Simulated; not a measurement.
# Simulated STM of H-type GdCl2, 2 layers, 3R stacking, part 3 of 3

Wanted: filled- and empty-state images of H-type GdCl2, 2 layers, 3R stacking.

Plane-wave DFT, LDA, built-in PAW (the session's first sound run).

So far. Step 2 (Relaxing the slab): The lattice constant a goes from 3.818 to 3.706 Å.

### 3. Band densities for the images (continued)

Level of this step: plane-wave DFT, LDA, built-in PAW; Tersoff-Hamann images.

Spin density in the ca plane at fractional y = 0.667, with atoms of Cl and Gd within 0.2 Å of it.

Ten even steps from '0' (0 e/Å³) to '9' (11 e/Å³), each cell a mean:
```
00000000000000000000000000000000000000000000
00000000000000000000000000000000000000000000
00000000000000000000000000000000000000000000
00000000000000000000000000000000000000000000
00000000000000000000000000000000000000000010
00000000000000000000000000000000000000001562
00000000000000000000000000000000000000002893
00000000000000000000000000000000000000001441
00000000000000000000000000000000000000000000
00000000000000000000000000000000000000000000
```
Columns run along c (16.0 Å, from fractional 0.05 to 0.65 of the cell), rows up along a (3.7 Å). Atoms in or near the plane, at fractional coordinates: Cl at (0.32, 0.33), Cl at (0.45, 0.33), Gd at (0.62, 0.33).

Band density in the ca plane at fractional y = 0.667, with atoms of Cl and Gd within 0.2 Å of it.

Values in units of 1e-2 Å⁻³, 6 rows by 16 columns, each cell a mean:
```
0.0 0.0 0.0 0.0 0.0 0.0 0.1 0.4 2.8 3.8 0.5 0.1 0.1 0.2 1.5 3.0
0.0 0.0 0.0 0.0 0.0 0.0 0.1 0.4 2.6 3.5 0.5 0.2 0.1 0.2 1.4 3.2
0.0 0.0 0.0 0.0 0.0 0.0 0.4 0.7 1.1 1.4 0.6 0.5 0.1 0.6 1.6 4.2
0.0 0.0 0.0 0.0 0.0 0.0 0.9 1.0 0.3 0.2 0.8 1.2 0.2 1.0 4.1 3.9
0.0 0.0 0.0 0.0 0.0 0.0 0.7 1.1 0.4 0.4 0.9 1.0 0.2 0.9 3.0 4.0
0.0 0.0 0.0 0.0 0.0 0.0 0.2 0.5 1.6 2.1 0.5 0.3 0.1 0.4 1.5 4.2
```
Columns run along c (16.0 Å, from fractional 0.05 to 0.65 of the cell), rows up along a (3.7 Å). Atoms in or near the plane, at fractional coordinates: Cl at (0.32, 0.33), Cl at (0.45, 0.33), Gd at (0.62, 0.33).

Band density in the ca plane at fractional y = 0.667, with atoms of Cl and Gd within 0.2 Å of it.

Ten steps, logarithmic in the rise over the least value, from '0' (0.000 Å⁻³) to '9' (0.059 Å⁻³), each cell a mean:
```
00000000000000000123446899864432112233467888
00000000000000000123456899865432111222367888
00000000000000000123446899864432212233467888
00000000000000001234445788754443222344457998
00000000000000002356654566545665322345667998
00000000000000012467654344345676432356799998
00000000000000012567554122145577532356899889
00000000000000012467654344345676422356788998
00000000000000001355544677644555322345667998
00000000000000001234445788754443212344457998
```
Columns run along c (16.0 Å, from fractional 0.05 to 0.65 of the cell), rows up along a (3.7 Å). Atoms in or near the plane, at fractional coordinates: Cl at (0.32, 0.33), Cl at (0.45, 0.33), Gd at (0.62, 0.33).

By hand: a state at energy E under a flat barrier decays with κ = 0.512 √(barrier in eV) Å⁻¹. For the window at +1.2 V the mean barrier is 4.32 − (+0.60) = 3.72 eV, so κ = 0.99 Å⁻¹ for states at the zone centre; the fit gives 1.11 Å⁻¹. It is larger, as for states with momentum along the surface, which decay faster.

Over the biases and setpoints the corrugation runs from 0.062 to 0.19 Å.

### 4. A changed input

A run with a changed input: it repeats the earlier run that gave the images with kpoints.mp_grid.grid from [18, 18, 1] to [5, 5, 1]; its output block differs too.

The input, input.yaml:

```yaml
crystal:
  lattice:
    - [3.7063790964, 0.0, 0.0]
    - [-1.8531895482, 3.2098184535, 0.0]
    - [0.0, 0.0, 26.558211249]
  atoms:
    - { symbol: Cl, position: [0.3333333333, 0.6666666667, 0.3200516752], spin: 0.01 }
    - { symbol: Gd, position: [0.0, 0.0, 0.3832925436], spin: 7.03 }
    - { symbol: Cl, position: [0.3333333333, 0.6666666667, 0.4464815874], spin: 0.01 }
    - { symbol: Cl, position: [0.6666666667, 0.3333333333, 0.5534970381], spin: 0.01 }
    - { symbol: Gd, position: [0.3333333333, 0.6666666667, 0.616702039], spin: 7.03 }
    - { symbol: Cl, position: [0.6666666667, 0.3333333333, 0.6799483248], spin: 0.01 }
magnetization:
  spin_polarized: true
kpoints:
  mp_grid: { grid: [5, 5, 1] }
hamiltonian:
  xc: lda
scf:
  occupations: { method: fermi_dirac, width: 0.05 }
  convergence: { dr2_threshold: 1.0e-09 }
  n_extra_bands: 13
efield:
  axis: 3
  dipole_correction: true
  ramp_position: 0.97
  ramp_width: 0.06
output:
  band_densities: [{ e_range: [-2.0, 0] }, { e_range: [0, 2.0] }]
  write_potential: true
  write_density: true
  volumetric_format: npy
```

The run is started by

```bash
> dft run input.yaml --threads 4 --pin off --max-ram 6144MiB --backend cpu --events-out ev --progress --plain --runs-dir out
```

Numbers of over 12 decimals in the logs are rounded to 6 here.

What it wrote:

```text
[...]
Crystal: 6 atoms, lattice volume = 315.958 Å³
Basis set: ecut = 420 eV, 6209 PW (Γ)
Bands: 45, of which v1, the nominal top of the filled ones, is band 32 counted from 1 (31 counted from 0)
Symmetry: 6 space group operations
k-points: 5 of 25 (time reversal used)
[...]
Starting moments: Σ|m| = 14.1 μB on 6 of 6 sites
[...]
SCF iter   1: F=—  HF=-22441.487094 eV  |F-HF|=—  |Δ(HF+E_count)|=         —  Δρ=1.25e-2 (↑8.97e-3 ↓1.25e-2)  dr2=2.37e0  dr2_m=1.37e-1  M=14.362 μB ∫|m|=14.420 μB  β_m=1.00  ethr=3.10e-3  p=0.000 e·Å  D=3.19e-12 V/Å  ΔV_dip=-0.00 eV  dr2_dipole=7.79e-6  V_vac-E_F(+/−)=5.61/5.61 eV  ⟨swp⟩=8.1  Hψ=1960  notcnv=0
[...]
SCF iter  34: F=-22442.245851 eV  HF=-22442.245851 eV  |F-HF|=1.82e-11  |Δ(HF+E_count)|=  2.55e-11  Δρ=3.21e-8 (↑1.66e-9 ↓3.21e-8)  dr2=1.07e-11  dr2_m=7.30e-13  M=15.452 μB ∫|m|=15.545 μB  ethr=1.00e-12  p=-0.000 e·Å  D=-3.45e-5 V/Å  ΔV_dip=0.00 eV  dr2_dipole=2.52e-12  V_vac-E_F(+/−)=4.39/4.39 eV  ⟨swp⟩=1.0  Hψ=941  notcnv=0
SCF 1 converged in 34 iterations: F = -22442.245851 eV  dr2 = 1.07e-11
[...]
SCF converged after 34 iterations
an eigenvalue changed by more than its tolerance at an iteration that met the thresholds in force, so the SCF went on 1 time: the last check found none over its tolerance
Magnetization: 15.4515 μB (39.7258 up, 24.2742 down)
Absolute magnetization: 15.5433 μB (∫|ρ↑−ρ↓|, with the PAW one-centre terms)
[...]
Per-site moments (μB) at R_I (Å): [(0.016457, 1.122123), (7.066716, 1.121772), (0.016586, 1.121772), (0.015825, 1.121880), (7.066910, 1.121880), (0.016485, 1.122159)]
Free energy (F): -22442.245851 eV
[...]
Internal energy: -22442.174132 eV  (E = F + TS)
E sigma→0 (E₀):  -22442.209992 eV
Entropy (-TS):   -0.071720 eV (-11.953 meV/atom)
Fermi energy:    1.848424 eV
Dipole field:    D = -0.000036 V/Å  (p = -0.000063 e·Å, saw-weighted, corrected)
Work function:   Φ+ = 4.3938 eV   Φ− = 4.3928 eV
[...]
--- Band table (eV; the first three rows and the last of 10) ---
  k-point 0 ↑: bands = [... 28 lower, -2.6204, -2.6204, -2.5972, -2.5972, -2.4104, -2.1463, -2.1463, -2.1038, ... 9 higher]
  k-point 1 ↑: bands = [... 28 lower, -2.7618, -2.7496, -2.5461, -2.5067, -2.4736, -2.4260, -2.3861, -2.3398, ... 9 higher]
  k-point 2 ↑: bands = [... 28 lower, -2.8322, -2.8226, -2.7321, -2.7273, -2.6860, -2.6581, -2.3694, -2.3233, ... 9 higher]
  k-point 4 ↓: bands = [... 28 lower, 2.0488, 2.0526, 2.0635, 2.0770, 2.1242, 2.1256, 2.2080, 2.2095, ... 9 higher]
--- Band densities, each state counted as filled ---
  window                                       electrons  max residual (eV)  cut levels
  e_range: [-2, 0]                   1.920000 + 0.080000             1.9e-6           0
  e_range: [0, 2]                   0.320000 + 15.920000             3.0e-6           0
```

Run time: 16 s. Hardware: 4 threads of Arm Neoverse V2, shared host; peak memory 0.75 GiB.

| quantity | this run | earlier run | difference |
| --- | --- | --- | --- |
| work function, upper face (eV) | 4.394 | 4.321 | 0.073 |
| dipole along the normal (e·Å) | -6.32e-5 | -1.25e-4 | 6.2e-5 |
| total moment (μB) | 15.45 | 15.35 | 0.097 |
| decay constant at -2 V (Å⁻¹) | 1.281 | 1.328 | -0.046 |
| corrugation at -2 V, setpoint from 3.5 Å (Å) | 0.2315 | 0.1643 | 0.067 |
| corrugation at -2 V, setpoint from 3.5 Å, polarised tip (Å) | 0.2356 | 0.1660 | 0.070 |
| decay constant at +2 V (Å⁻¹) | 0.9311 | 0.8879 | 0.043 |
| corrugation at +2 V, setpoint from 3.5 Å (Å) | 0.1288 | 0.1418 | -0.013 |

What moves beyond 0.01 in its unit (for the dipole 0.5 % and 5e-5 e·Å, for corrugations under 0.1 Å a tenth of their size): work function, upper face (+0.0728 eV), corrugation at -2 V, setpoint from 3.5 Å, polarised tip (+0.0696 Å), corrugation at -2 V, setpoint from 3.5 Å (+0.0671 Å), total moment (+0.0969 μB) and decay constant at -2 V (-0.0462 Å⁻¹), among others.

The change shows in the results, which are not taken further.

### 5. The same run with other settings

Another changed input: it repeats the earlier run that gave the images with efield.dipole_correction from true to false and efield.amplitude to 0.1; its output block differs too.

input.yaml, as its differences from that of step 4:

```diff
@@ -15,3 +15,3 @@
 kpoints:
-  mp_grid: { grid: [5, 5, 1] }
+  mp_grid: { grid: [18, 18, 1] }
 hamiltonian:
@@ -24,5 +24,6 @@
   axis: 3
-  dipole_correction: true
+  dipole_correction: false
   ramp_position: 0.97
   ramp_width: 0.06
+  amplitude: 0.1
 output:
```

What it wrote:

```text
[...]
Crystal: 6 atoms, lattice volume = 315.958 Å³
Basis set: ecut = 420 eV, 6209 PW (Γ)
Bands: 45, of which v1, the nominal top of the filled ones, is band 32 counted from 1 (31 counted from 0)
Symmetry: 6 space group operations
k-points: 37 of 324 (time reversal used)
[...]
Starting moments: Σ|m| = 14.1 μB on 6 of 6 sites
[...]
SCF iter   1: F=—  HF=-22441.688473 eV  |F-HF|=—  |Δ(HF+E_count)|=         —  Δρ=1.33e-2 (↑1.05e-2 ↓1.33e-2)  dr2=1.43e1  dr2_m=1.40e-1  M=13.957 μB ∫|m|=14.047 μB  β_m=0.30  ethr=3.10e-3  p=0.000 e·Å  V_vac-E_F(+/−)=6.83/4.40 eV  ⟨swp⟩=7.9  Hψ=14757  notcnv=0
[...]
SCF iter  57: F=-22442.269957 eV  HF=-22442.269957 eV  |F-HF|=3.64e-12  |Δ(HF+E_count)|=    0.00e0  Δρ=3.39e-8 (↑1.49e-9 ↓3.39e-8)  dr2=1.10e-11  dr2_m=8.75e-13  M=15.354 μB ∫|m|=15.452 μB  ethr=1.00e-12  p=0.117 e·Å  V_vac-E_F(+/−)=5.40/3.13 eV  ⟨swp⟩=1.0  Hψ=6957  notcnv=0
SCF 1 converged in 57 iterations: F = -22442.269957 eV  dr2 = 1.10e-11
[...]
SCF converged after 57 iterations
[...]
Magnetization: 15.3541 μB (39.6771 up, 24.3229 down)
Absolute magnetization: 15.4498 μB (∫|ρ↑−ρ↓|, with the PAW one-centre terms)
[...]
Per-site moments (μB) at R_I (Å): [(0.015093, 1.122123), (7.038927, 1.121772), (0.015131, 1.121772), (0.013739, 1.121880), (7.037634, 1.121880), (0.014071, 1.122159)]
Free energy (F): -22442.269957 eV
[...]
Internal energy: -22442.205173 eV  (E = F + TS)
E sigma→0 (E₀):  -22442.237565 eV
Entropy (-TS):   -0.064784 eV (-10.797 meV/atom)
Fermi energy:    1.920498 eV
Dipole field:    D = 0.066996 V/Å  (p = 0.116982 e·Å, saw-weighted)
Work function:   not extracted (applied field tilts the vacuum); planar V_es + V_field profile in the machine report
[...]
--- Band table (eV; the first three rows and the last of 74) ---
  k-point 0 ↑: bands = [... 28 lower, -2.5593, -2.5593, -2.5357, -2.5357, -2.3558, -2.1050, -2.1050, -2.0563, ... 9 higher]
  k-point 1 ↑: bands = [... 28 lower, -2.5826, -2.5634, -2.5374, -2.5133, -2.3606, -2.1400, -2.1278, -2.0781, ... 9 higher]
  k-point 2 ↑: bands = [... 28 lower, -2.6293, -2.6185, -2.4924, -2.4635, -2.3800, -2.2327, -2.1904, -2.1391, ... 9 higher]
  k-point 36 ↓: bands = [... 28 lower, 2.1206, 2.1220, 2.1235, 2.1272, 2.1894, 2.1906, 2.2863, 2.2880, ... 9 higher]
--- Band densities, each state counted as filled ---
  window                                       electrons  max residual (eV)  cut levels
  e_range: [-2, 0]                   1.703704 + 0.043210             2.1e-6           0
  e_range: [0, 2]                   0.925926 + 15.956790             3.1e-6           0
```

Run time: 3 min. Hardware: 4 threads; peak memory 1.4 GiB.

| quantity | this run | earlier run | difference |
| --- | --- | --- | --- |
| dipole along the normal (e·Å) | 0.1170 | -1.25e-4 | 0.12 |
| total moment (μB) | 15.35 | 15.35 | -4.3e-4 |
| decay constant at -2 V (Å⁻¹) | 1.403 | 1.328 | 0.075 |
| corrugation at -2 V, setpoint from 3.5 Å (Å) | 0.1668 | 0.1643 | 0.0025 |
| corrugation at -2 V, setpoint from 3.5 Å, polarised tip (Å) | 0.1683 | 0.1660 | 0.0023 |
| decay constant at +2 V (Å⁻¹) | 0.9909 | 0.8879 | 0.10 |
| corrugation at +2 V, setpoint from 3.5 Å (Å) | 0.1523 | 0.1418 | 0.010 |

The applied field differs between the two, so the dipoles differ in any case.

With the dipole correction off, the periodic images add a field of their own to the typed one.

Besides the dipole, what moves beyond 0.01 in its unit (for the dipole 0.5 % and 5e-5 e·Å, for corrugations under 0.1 Å a tenth of their size): decay constant at +2 V (+0.103 Å⁻¹), decay constant at -2 V (+0.0753 Å⁻¹) and corrugation at +2 V, setpoint from 3.5 Å (+0.0105 Å).

These numbers are not those of the isolated slab.

### 6. Outcome

```yaml
work_function: 4.32 eV
filled_states_sample_bias_minus_1p2_v_setpoint_the_mean_density_at_3p5_a: corrugation 0.16 Å, highest over Cl
filled_states_sample_bias_minus_2_v_setpoint_the_mean_density_at_3p5_a: corrugation 0.16 Å, highest over Cl
filled_states_sample_bias_minus_2p8_v_setpoint_the_mean_density_at_3p5_a: corrugation 0.16 Å, highest over Cl
empty_states_sample_bias_plus_1p2_v_setpoint_the_mean_density_at_3p5_a: corrugation 0.19 Å, highest over Cl
empty_states_sample_bias_plus_2_v_setpoint_the_mean_density_at_3p5_a: corrugation 0.14 Å, highest over Cl
empty_states_sample_bias_plus_2p8_v_setpoint_the_mean_density_at_3p5_a: corrugation 0.062 Å, highest over Cl
```

What this shows: The bright spots lie over Cl in the filled states and over Cl in the empty states, with corrugations from 0.062 to 0.19 Å. Between 3 and 5 Å the density falls as exp(−2κz) with κ from 0.79 to 1.33 Å⁻¹, so the current drops by a factor of 4.8 to 14 per ångström. A spin-polarised tip changes the corrugation; over all biases run the largest change is from 0.14 to 0.13 Å. The Tersoff-Hamann model takes an s-wave tip and leaves out forces between tip and sample. The magnetic order is the one reached from the typed start; other orders were not compared. Spin-orbit coupling is left out, which matters for the bands of elements this heavy.

[Logs are printed without paths, hosts, clocks, repeated set-up lines and the standing remarks that a program may print on its own settings, such as how far it seeks lower states.]

[Hosts, paths, dates, database ids (printed as entryN), source tags and the programs' standing remarks are cut or masked in the printed files.]
